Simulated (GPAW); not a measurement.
STM contrast on alpha-In2S3 ferroelectric layer monolayer. The cell holds 5 atoms: 3 S and 2 In. Its edges and angles: a = 3.922 Å, b = 3.922 Å, c = 20.383 Å, α = 90.0°, β = 90.0°, γ = 120.0°. Vacuum lies along c. The calculation used GPAW, PAW setups; slab in vacuum (and 1 further level or step) in GPAW 26.7.0, with mode pw, cutoff 400 eV, PBE, k mesh (9, 9), fermi-dirac smearing, smearing width 0.05 eV, nbands 160, dipole on, probe 4.8 Å, height 3 Å, vac 7 Å, STM (-1.5, 2) V in one of its runs. The work function, upper and lower face (Fermi level placed in the gap by the smearing) is 6.410 and 4.956 eV. The ionisation energy from the upper face (highest filled level on the mesh) is 7.05 eV, the electron affinity from the upper face (lowest empty Kohn-Sham level on the mesh) is 5.90 eV and the dipole along the normal is -0.107 e Å. The corrugation at -1.5 V is 0.589 Å and the corrugation at 2 V is 0.413 Å. It took 3 runs, 14 min in all on 1 thread of Intel Xeon Platinum 8488C (Sapphire Rapids), shared host (the runs of this entry). The corrugation at constant current is largest at -1.5 V, where the tip height varies by 0.59 Å over the cell. Negative sample bias images filled states, positive bias empty ones. The two faces differ by 1.5 eV, the step that the slab's dipole makes (e p/(ε0 A) gives 1.5 eV), so the dipole layer is needed. The levels nearest the Fermi level on the mesh lie 1.15 eV apart, so the slab is gapped there: the smearing puts the Fermi level inside the gap, and from either face the ionisation energy is the work function plus 0.64 eV. Both are Kohn-Sham levels on the mesh, and semilocal gaps are too small, so the affinity tends to come out too large and the ionisation energy too small. The images are of Tersoff-Hamann type: an s-wave tip, no tip-sample forces, heights closer than in a microscope. The relaxation of atoms and cell ran in a fully periodic cell without the dipole layer, so the atoms of this polar layer felt a small spurious field. The layer's cell and atoms come from the relaxation; spin-orbit coupling and temperature are left out.

```xyz
5
Lattice="3.9219 0.0000 0.0000 -1.9609 3.3965 0.0000 0.0000 0.0000 20.3831" Properties=species:S:1:pos:R:3
S     0.0000    0.0000    7.0000
In    0.0000    2.2643    8.1429
S     0.0000    2.2643   10.5525
In    1.9609    1.1322   12.1772
S     0.0000    0.0000   13.3831
```

[Logs are printed without paths, hosts, clocks, repeated set-up lines and the standing remarks that a program may print on its own settings, such as how far it seeks lower states.]

[Hosts, paths, dates, database ids (printed as entryN), source tags and the programs' standing remarks are cut or masked in the printed files.]
